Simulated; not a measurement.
# linear Re chain: one bond drawn out, part 2 of 4

How fast does the current decay across a gap in a linear Re chain?

DFT PBEsol, plane waves, PAW; relaxation of a chain's period (the session's first sound run).

So far. Step 2 (The relaxed wire): The cell's length comes to 2.227 Å with no moment. That is -21 % against the start, more than a small adjustment.

## 3. Bands of the perfect wire

This step: DFT PBEsol, plane waves, PAW; channels and complex bands of a perfect chain.

At the relaxed period the Bloch states of the perfect chain are found at each energy: those that move forward count the open channels, and those that decay describe how a disturbance dies away inside the wire itself. An energy step of 0.035 eV is under the 0.039 eV that the program asks for its thermal average at 300 K.

input.yaml

```yaml
crystal:
  lattice:
    - [7.5, 0.0, 0.0]
    - [0.0, 7.5, 0.0]
    - [0.0, 0.0, 2.2274928734]
  atoms:
    - { symbol: Re, position: [0.5, 0.5, 0.0] }
kpoints:
  mp_grid: { grid: [1, 1, 36] }
scf:
  occupations: { method: fermi_dirac, width: 0.05 }
hamiltonian:
  xc: pbesol
output:
  transmission:
    e_range: [-2, 2]
    de: 0.035
    kmesh: [1, 1]
    reduced_basis: true
    leads: [[0, 0]]
```

The run is started by

```bash
> dft run input.yaml --threads 4 --pin off --max-ram 8192MiB --backend cpu --events-out ev --progress --plain --runs-dir out
```

Numbers of over 12 decimals in the logs are rounded to 6 here.

The log of the run:

```text
[...]
Crystal: 1 atoms, lattice volume = 125.296 Å³
Basis set: ecut = 420 eV, 2463 PW (Γ)
Bands: 12, of which v1, the nominal top of the filled ones, is band 8 counted from 1 (7 counted from 0)
Symmetry: 16 space group operations
[...]
k-points: 19 of 36
[...]
SCF iter   1: F=—  HF=-10731.445413 eV  |F-HF|=—  |Δ(HF+E_count)|=         —  Δρ=8.24e-3  dr2=8.79e-2  ethr=1.77e-3  ⟨swp⟩=6.2  Hψ=1389  notcnv=0
[...]
SCF iter   7: F=-10731.444575 eV  HF=-10731.444575 eV  |F-HF|=1.33e-8  |Δ(HF+E_count)|=   4.26e-9  Δρ=3.85e-6  dr2=1.96e-8  ethr=6.67e-10  ⟨swp⟩=3.7  Hψ=810  notcnv=0
SCF 1 converged in 7 iterations: F = -10731.444575 eV  dr2 = 1.96e-8
[...]
transmission: 3 of 18 steps passed
transmission: 6 of 18 steps passed
[...]
transmission: 18 of 18 steps passed
SCF converged after 7 iterations
Free energy (F): -10731.444575 eV
[...]
Internal energy: -10731.425891 eV  (E = F + TS)
E sigma→0 (E₀):  -10731.435233 eV
Entropy (-TS):   -0.018684 eV (-18.684 meV/atom)
Fermi energy:    -1.674698 eV
[...]
--- Band table (eV; the first three rows and the last of 19) ---
  k-point 0: bands = [... 4 lower, -7.8773, -4.0790, -2.8825, -2.8688, 0.7061, 0.7061, 3.0689, 3.2755]
  k-point 1: bands = [... 4 lower, -7.7896, -4.0583, -2.8683, -2.8546, 0.6588, 0.6588, 3.0917, 3.2366]
  k-point 2: bands = [... 4 lower, -7.5287, -3.9962, -2.8257, -2.8123, 0.5082, 0.5082, 3.1490, 3.1490]
  k-point 18: bands = [... 4 lower, -5.7327, -5.7327, -0.5324, -0.5310, 0.3657, 4.2866, 8.3594, 8.3594]
--- Transmission ---
  basis      : 497 plane waves across, 3 finite elements along
  points     : 1, standing for a mesh of 1 x 1
  filling    : by the input's occupations and mesh, since the crystals that have channels conduct as metals do. If one of these is a semiconductor, that mesh has misplaced its level
  energies   : 115 from -2.000000 to 1.990000 eV about the Fermi level, 0.035000 eV apart; the leads are filled to 0.000000 eV, and channels, transmission and decay are at -0.005000 eV
  crystal 0  : Re1, at the sites [0, 0], period 2.2275 Å: whole cells are its period
    offset         : up to 0.0000 Å between an atom of the period and one for which it stands
    filled         : 41.2 meV under the level at which it is neutral
    channels       : 6.000000e0 a spin
    conductance    : 8.2646e14 S/m² at 300 K; may be off by some 0.0 % by where its bands' edges are placed, 0.0 % from the distance to neutral
```

Wall time 7.4 s (4 threads of Arm Neoverse V2, shared host); peak memory 0.43 GiB; 24 s of CPU time.

Numbers from this step:

```yaml
energy_at_zero_smearing: -10731.4352 eV
channels_at_the_energy_nearest_the_fermi_level_one_spin: 6
conductance_of_the_lead_as_this_run_defines_it: 6.000 G₀
band_gap: 0 eV
```

The open channels of the lead, one spin by energy, zero at the Fermi level:

```
energy (eV)  open channels of the lead, one spin
     -2.000                                    4
     -1.895                                    4
     -1.790                                    4
     -1.685                                    4
     -1.615                                    4
     -1.510                                    4
     -1.405                                    4
     -1.300                                    4
     -1.195                                    5
     -1.090                                    6
     -0.985                                    6
     -0.915                                    6
     -0.810                                    6
     -0.705                                    6
     -0.600                                    6
     -0.495                                    6
     -0.390                                    6
     -0.285                                    6
     -0.215                                    6
     -0.110                                    6
     -0.005                                    6
      0.100                                    6
      0.205                                    6
      0.310                                    6
      0.415                                    6
      0.485                                    6
      0.590                                    6
      0.695                                    6
      0.800                                    6
      0.905                                    6
      1.010                                    6
      1.115                                    6
      1.185                                    4
      1.290                                    4
      1.395                                    4
      1.500                                    4
      1.605                                    4
      1.710                                    4
      1.815                                    4
      1.885                                    4
```

The slowest values at each energy, most degenerate partners merged, listed up to 1.5 1/Å. The Im kz of the slowest decaying states by energy, zero at the Fermi level:

```
energy (eV)  decay 1 (Å⁻¹)  decay 2 (Å⁻¹)  decay 3 (Å⁻¹)  decay 4 (Å⁻¹)
    -2.0000          0.567          0.573           1.25           1.34
    -1.7550          0.475          0.482           1.23           1.32
    -1.5100          0.356          0.365           1.20           1.29
    -1.2650          0.156          0.175           1.17           1.27
    -0.9850           1.14           1.24           1.39              -
    -0.7400           1.11           1.21           1.37              -
    -0.4950           1.08           1.18           1.35              -
    -0.2500           1.05           1.15           1.32           1.48
    -0.0050           1.01           1.13           1.30           1.46
     0.2400          0.981           1.10           1.27           1.44
     0.4850          0.946           1.07           1.24           1.41
     0.7650          0.904           1.03           1.21           1.39
     1.0100          0.866          0.999           1.18           1.37
     1.2550          0.170          0.170          0.825          0.966
     1.5000          0.295          0.295          0.782          0.932
     1.7450          0.374          0.374          0.736          0.896
```

By hand: the program gives 8.2646 × 10^14 S/m² over the cell's cross-section of 56.25 Å² = 5.625 × 10^-19 m², so one cell conducts 4.649 × 10^-4 S. Divided by G0 = 2e²/h = 7.748 × 10^-5 S this is 6.00 G0, a resistance of 2.15 kΩ.

At the computed energy nearest the Fermi level there are 6 channels a spin, and the thermal average gives 6.00 G₀.

## 4. The open system, stretch of the bond -0.2 Å, k-mesh 1×1×5

This step: DFT PBEsol, plane waves, PAW; transmission of a junction in a chain.

System of this step: linear Re chain. The cell holds 12 atoms: 12 Re. Cell: a = 7.500 Å, b = 7.500 Å, c = 26.530 Å, α = 90.0°, β = 90.0°, γ = 90.0°. Vacuum lies along a and b. The structure's axis is c.

The cell is now read as a scatterer between two semi-infinite leads, named by two sites one period apart. The scattering states in its self-consistent potential are matched to the leads' states at each energy. One point across is taken, as for a wire in vacuum.

input.yaml

```yaml
crystal:
  lattice:
    - [7.5, 0.0, 0.0]
    - [0.0, 7.5, 0.0]
    - [0.0, 0.0, 26.5299144808]
  atoms:
    - { symbol: Re, position: [0.5, 0.5, 0.0] }
    - { symbol: Re, position: [0.5, 0.5, 0.083961555] }
    - { symbol: Re, position: [0.5, 0.5, 0.16792311] }
    - { symbol: Re, position: [0.5, 0.5, 0.251884665] }
    - { symbol: Re, position: [0.5, 0.5, 0.33584622] }
    - { symbol: Re, position: [0.5, 0.5, 0.419807775] }
    - { symbol: Re, position: [0.5, 0.5, 0.49623067] }
    - { symbol: Re, position: [0.5, 0.5, 0.580192225] }
    - { symbol: Re, position: [0.5, 0.5, 0.66415378] }
    - { symbol: Re, position: [0.5, 0.5, 0.748115335] }
    - { symbol: Re, position: [0.5, 0.5, 0.83207689] }
    - { symbol: Re, position: [0.5, 0.5, 0.916038445] }
kpoints:
  mp_grid: { grid: [1, 1, 5] }
scf:
  occupations: { method: fermi_dirac, width: 0.05 }
hamiltonian:
  xc: pbesol
output:
  transmission:
    e_range: [-2, 2]
    de: 0.035
    kmesh: [1, 1]
    reduced_basis: true
    leads: [[11, 0]]
  dos: { projected: true, e_range: [-4, 3] }
  write_potential: true
  write_density: true
  volumetric_format: npy
```

The log of the run:

```text
[...]
Crystal: 12 atoms, lattice volume = 1492.308 Å³
Basis set: ecut = 420 eV, 29241 PW (Γ)
Bands: 108, of which v1, the nominal top of the filled ones, is band 90 counted from 1 (89 counted from 0)
Symmetry: 16 space group operations
[...]
k-points: 3 of 5
[...]
SCF iter   1: F=—  HF=-128776.923145 eV  |F-HF|=—  |Δ(HF+E_count)|=         —  Δρ=8.12e-3  dr2=1.74e0  ethr=1.77e-3  ⟨swp⟩=7.7  Hψ=1296  notcnv=0
[...]
SCF iter  10: F=-128776.956602 eV  HF=-128776.956602 eV  |F-HF|=2.80e-8  |Δ(HF+E_count)|=   1.07e-7  Δρ=1.04e-6  dr2=1.46e-8  ethr=5.56e-11  ⟨swp⟩=4.7  Hψ=724  notcnv=0
SCF 1 converged in 10 iterations: F = -128776.956602 eV  dr2 = 1.46e-8
[...]
transmission: 33 of 198 steps passed
transmission: 66 of 198 steps passed
[...]
transmission: 198 of 198 steps passed
WARN: The output density's exchange-correlation potential varies sharply where the density is thin. Do not read a vacuum level from v_tot or v_xc, or from such a field of the output density. On a cell that repeats whose density bears no net charge and no dipole along the vacuum's axis use v_es (v_loc + v_h of the components); under efield.dipole_correction with no amplitude use v_es + v_field, which holds any externa [...]
SCF converged after 10 iterations
Free energy (F): -128776.956602 eV
[...]
Internal energy: -128776.749015 eV  (E = F + TS)
E sigma→0 (E₀):  -128776.852808 eV
Entropy (-TS):   -0.207587 eV (-17.299 meV/atom)
Fermi energy:    -1.577601 eV
[...]
--- Band table (eV) ---
  k-point 0: bands = [... 86 lower, -1.7629, -1.7546, -1.6479, -1.5810, -1.3335, -1.2645, -1.2241, -1.2241, ... 14 higher]
  k-point 1: bands = [... 86 lower, -1.9117, -1.6702, -1.6626, -1.5617, -1.5207, -1.5207, -1.2944, -1.2888, ... 14 higher]
  k-point 2: bands = [... 86 lower, -2.0126, -1.8703, -1.8703, -1.7929, -1.5494, -1.5424, -1.4162, -1.4099, ... 14 higher]
--- Transmission ---
  basis      : 497 plane waves across, 33 finite elements along
  points     : 1, standing for a mesh of 1 x 1
[...]
crystal 0  : Re1, at the sites [11, 0], period 2.2275 Å, over 26.73 Å; its Hamiltonian steps by up to 6.5 meV
[...]
filled         : 3.3 meV under the level at which it is neutral
    channels       : 6.000000e0 a spin
[...]
junction   : crystal 0 to crystal 0, -0.42 to 23.89 Å
    transmission   : 5.688993e0 a spin
    error estimate : 1.308186e-3 a spin from the reduction of the transverse basis, at the most 2.494601e-3 at 0.975000 eV
    conductance    : 7.8347e14 S/m² at 300 K (7.8347e14 on every other energy)
    error estimate : 0.0 % from the energy spacing and 0.0 % from band edges of the leads and from resonances (wavevectors taken as independent; lower de), 0.0 % from the reduction of the transverse basis, 0.1 % from the steps of its leads' Hamiltonians or their offsets (lay more layers), 0.0 % from the distance to neutral
    resistance     : 6.6417e-5 Ω µm² beyond half of each lead's own
```

Elapsed: 34 s, on 4 threads; peak memory 2.4 GiB; 2.1 min of CPU time.

This step gave:

```
energy at zero smearing                                      : -128776.8528 eV
transmission at the energy nearest the Fermi level, one spin : 5.689
step of the lead's Hamiltonian                               : 6.5 meV
conductance of the junction                                  : 5.688 G₀
```

Transmission, one spin against energy, zero at the Fermi level:

| energy (eV) | transmission, one spin |
| --- | --- |
| -2.000 | 3.40 |
| -1.895 | 3.46 |
| -1.790 | 3.50 |
| -1.685 | 3.54 |
| -1.615 | 3.56 |
| -1.510 | 3.59 |
| -1.405 | 3.61 |
| -1.300 | 3.64 |
| -1.195 | 4.09 |
| -1.090 | 4.54 |
| -0.985 | 4.84 |
| -0.915 | 4.97 |
| -0.810 | 5.07 |
| -0.705 | 5.12 |
| -0.600 | 5.18 |
| -0.495 | 5.26 |
| -0.390 | 5.37 |
| -0.285 | 5.49 |
| -0.215 | 5.56 |
| -0.110 | 5.64 |
| -0.005 | 5.69 |
| 0.100 | 5.71 |
| 0.135 | 5.71 |
| 0.205 | 5.71 |
| 0.310 | 5.69 |
| 0.415 | 5.65 |
| 0.485 | 5.62 |
| 0.590 | 5.58 |
| 0.695 | 5.53 |
| 0.800 | 5.47 |
| 0.905 | 5.35 |
| 1.010 | 5.06 |
| 1.115 | 3.78 |
| 1.185 | 3.74 |
| 1.290 | 3.73 |
| 1.395 | 3.71 |
| 1.500 | 3.69 |
| 1.605 | 3.65 |
| 1.710 | 3.60 |
| 1.815 | 3.52 |
| 1.885 | 3.42 |

Open channels of the lead, one spin against energy, zero at the Fermi level:

```
energy (eV)  open channels of the lead, one spin
      -2.00                                    4
      -1.90                                    4
      -1.79                                    4
      -1.69                                    4
      -1.58                                    4
      -1.48                                    4
      -1.37                                    4
      -1.23                                    5
      -1.12                                    6
      -1.02                                    6
      -0.92                                    6
      -0.81                                    6
      -0.70                                    6
      -0.60                                    6
      -0.49                                    6
      -0.39                                    6
      -0.28                                    6
      -0.18                                    6
      -0.07                                    6
      -0.01                                    6
       0.07                                    6
       0.17                                    6
       0.28                                    6
       0.38                                    6
       0.48                                    6
       0.59                                    6
       0.69                                    6
       0.80                                    6
       0.91                                    6
       1.01                                    6
       1.11                                    6
       1.22                                    4
       1.36                                    4
       1.47                                    4
       1.57                                    4
       1.68                                    4
       1.78                                    4
       1.89                                    4
       1.99                                    4
```

Projected DOS an atom over height of the atomic layer and energy from the Fermi level. Layers: Re Re Re Re Re Re Re Re Re Re Re Re (hydrogen named only where alone); broadened by a Gaussian of 0.15 eV, since few k-points sample the long cell.

Ten even steps from '0' (0.39 states/eV) to '9' (3.93 states/eV), each cell a mean:
```
111123321111
444456654444
556544445655
535543345535
333442244333
343352253343
444352253444
444352253444
454562265454
656752257656
778644446877
443349943344
121235532121
212220022212
222210012222
242211112242
120123321021
000111111000
100210012001
101200002101
013200002310
333200002333
```
Columns: height of the atomic layer (Å) from 0 to 24.3; rows upwards: energy from the Fermi level (eV) from -3.98 to 1.47.

By hand: the program gives 7.8347 × 10^14 S/m² over the cell's cross-section of 56.25 Å² = 5.625 × 10^-19 m², so one cell conducts 4.407 × 10^-4 S. Divided by G0 = 2e²/h = 7.748 × 10^-5 S this is 5.69 G0, a resistance of 2.27 kΩ.

The conductance is 5.69 G₀, with 6 channels a spin open in the lead. The lead's Hamiltonian steps by 6.5 meV, which the program lets pass, though it counts in the error estimate.

## 5. Transmission between the leads, stretch of the bond 0.3 Å, k-mesh 1×1×5

The bond is now opened by 0.3 Å, the other bonds kept.

The cell differs from the one that the last finished run ended in (c 26.530 → 27.030 Å).

input.yaml, the sections that differ from step 4:

```yaml
crystal:
  lattice:
    - [7.5, 0.0, 0.0]
    - [0.0, 7.5, 0.0]
    - [0.0, 0.0, 27.0299144808]
  atoms:
    - { symbol: Re, position: [0.5, 0.5, 0.0] }
    - { symbol: Re, position: [0.5, 0.5, 0.082408432] }
    - { symbol: Re, position: [0.5, 0.5, 0.164816864] }
    - { symbol: Re, position: [0.5, 0.5, 0.247225296] }
    - { symbol: Re, position: [0.5, 0.5, 0.329633729] }
    - { symbol: Re, position: [0.5, 0.5, 0.412042161] }
    - { symbol: Re, position: [0.5, 0.5, 0.505549407] }
    - { symbol: Re, position: [0.5, 0.5, 0.587957839] }
    - { symbol: Re, position: [0.5, 0.5, 0.670366271] }
    - { symbol: Re, position: [0.5, 0.5, 0.752774704] }
    - { symbol: Re, position: [0.5, 0.5, 0.835183136] }
    - { symbol: Re, position: [0.5, 0.5, 0.917591568] }
# kpoints, scf, hamiltonian, output: as in step 4
```

The log of the run:

```text
[...]
Crystal: 12 atoms, lattice volume = 1520.433 Å³
Basis set: ecut = 420 eV, 29699 PW (Γ)
Bands: 108, of which v1, the nominal top of the filled ones, is band 90 counted from 1 (89 counted from 0)
Symmetry: 16 space group operations
[...]
k-points: 3 of 5
[...]
SCF iter   1: F=—  HF=-128776.881442 eV  |F-HF|=—  |Δ(HF+E_count)|=         —  Δρ=8.12e-3  dr2=1.61e0  ethr=1.77e-3  ⟨swp⟩=7.3  Hψ=1294  notcnv=0
[...]
SCF iter  10: F=-128776.980743 eV  HF=-128776.980743 eV  |F-HF|=6.80e-9  |Δ(HF+E_count)|=   4.88e-8  Δρ=1.41e-6  dr2=7.23e-8  ethr=5.56e-11  ⟨swp⟩=4.0  Hψ=849  notcnv=0
SCF 1 converged in 10 iterations: F = -128776.980743 eV  dr2 = 7.23e-8
[...]
transmission: 34 of 204 steps passed
transmission: 68 of 204 steps passed
[...]
transmission: 204 of 204 steps passed
[...]
SCF converged after 10 iterations
Free energy (F): -128776.980743 eV
[...]
Internal energy: -128776.781354 eV  (E = F + TS)
E sigma→0 (E₀):  -128776.881048 eV
Entropy (-TS):   -0.199390 eV (-16.616 meV/atom)
Fermi energy:    -1.666310 eV
[...]
--- Band table (eV) ---
  k-point 0: bands = [... 86 lower, -1.8989, -1.8056, -1.8044, -1.7970, -1.4783, -1.3403, -1.3403, -1.3371, ... 14 higher]
  k-point 1: bands = [... 86 lower, -1.9640, -1.7348, -1.7270, -1.6651, -1.5885, -1.5885, -1.3967, -1.3910, ... 14 higher]
  k-point 2: bands = [... 86 lower, -2.0458, -1.9004, -1.9004, -1.8702, -1.6326, -1.6257, -1.4995, -1.4930, ... 14 higher]
--- Transmission ---
  basis      : 497 plane waves across, 34 finite elements along
  points     : 1, standing for a mesh of 1 x 1
[...]
filled         : 5.0 meV over the level at which it is neutral
    channels       : 6.000000e0 a spin
[...]
junction   : crystal 0 to crystal 0, -0.42 to 24.39 Å
    transmission   : 5.195381e0 a spin
[...]
conductance    : 7.1524e14 S/m² at 300 K (7.1525e14 on every other energy)
[...]
resistance     : 1.8817e-4 Ω µm² beyond half of each lead's own
```

It took 34 s on 4 threads; peak memory 2.4 GiB; 2.1 min of CPU time.

Numbers from this step:

```yaml
energy_at_zero_smearing: -128776.8810 eV
transmission_at_the_energy_nearest_the_fermi_level_one_spin: 5.195
step_of_the_lead_s_hamiltonian: 9 meV
conductance_of_the_junction: 5.193 G₀
```

Table of transmission, one spin by energy, zero at the Fermi level:

| energy (eV) | transmission, one spin |
| --- | --- |
| -2.000 | 2.75 |
| -1.790 | 2.92 |
| -1.615 | 3.01 |
| -1.405 | 3.11 |
| -1.195 | 3.44 |
| -0.985 | 4.14 |
| -0.810 | 4.42 |
| -0.600 | 4.49 |
| -0.390 | 4.64 |
| -0.215 | 4.91 |
| -0.005 | 5.20 |
| 0.135 | 5.25 |
| 0.205 | 5.23 |
| 0.415 | 5.06 |
| 0.590 | 4.88 |
| 0.800 | 4.64 |
| 1.010 | 4.09 |
| 1.185 | 3.46 |
| 1.395 | 3.42 |
| 1.605 | 3.36 |
| 1.815 | 3.23 |

Projected DOS an atom over height of the atomic layer and energy from the Fermi level. Layers: Re Re Re Re Re Re Re Re Re Re Re Re (hydrogen named only where alone); broadened by a Gaussian of 0.15 eV, since few k-points sample the long cell.

Ten even steps from '0' (0.35 states/eV) to '9' (3.51 states/eV), each cell a mean:
```
111100111111
655533555666
667866876666
644777744644
453477435444
354277245344
445377354455
445277254455
565577556555
867988976877
889966998888
454333345444
322133122322
212233221211
132322323133
253333335244
120111102111
210211201200
200211200200
001311310022
113311331122
245411454200
```
Columns: height of the atomic layer (Å) from 2.23 to 27.0 (not evenly spaced); rows upwards: energy from the Fermi level (eV) from -3.98 to 1.47.

The conductance is 5.19 G₀, with 6 channels a spin open in the lead. The conductance is 0.91 times that of the last run that gave one. The lead's Hamiltonian steps by 9.0 meV, which the program lets pass, though it counts in the error estimate.

(Continued in part 3 of 4.)

[Logs are printed without paths, hosts, clocks, repeated set-up lines and the standing remarks that a program may print on its own settings, such as how far it seeks lower states.]

[Hosts, paths, dates, database ids (printed as entryN), source tags and the programs' standing remarks are cut or masked in the printed files.]
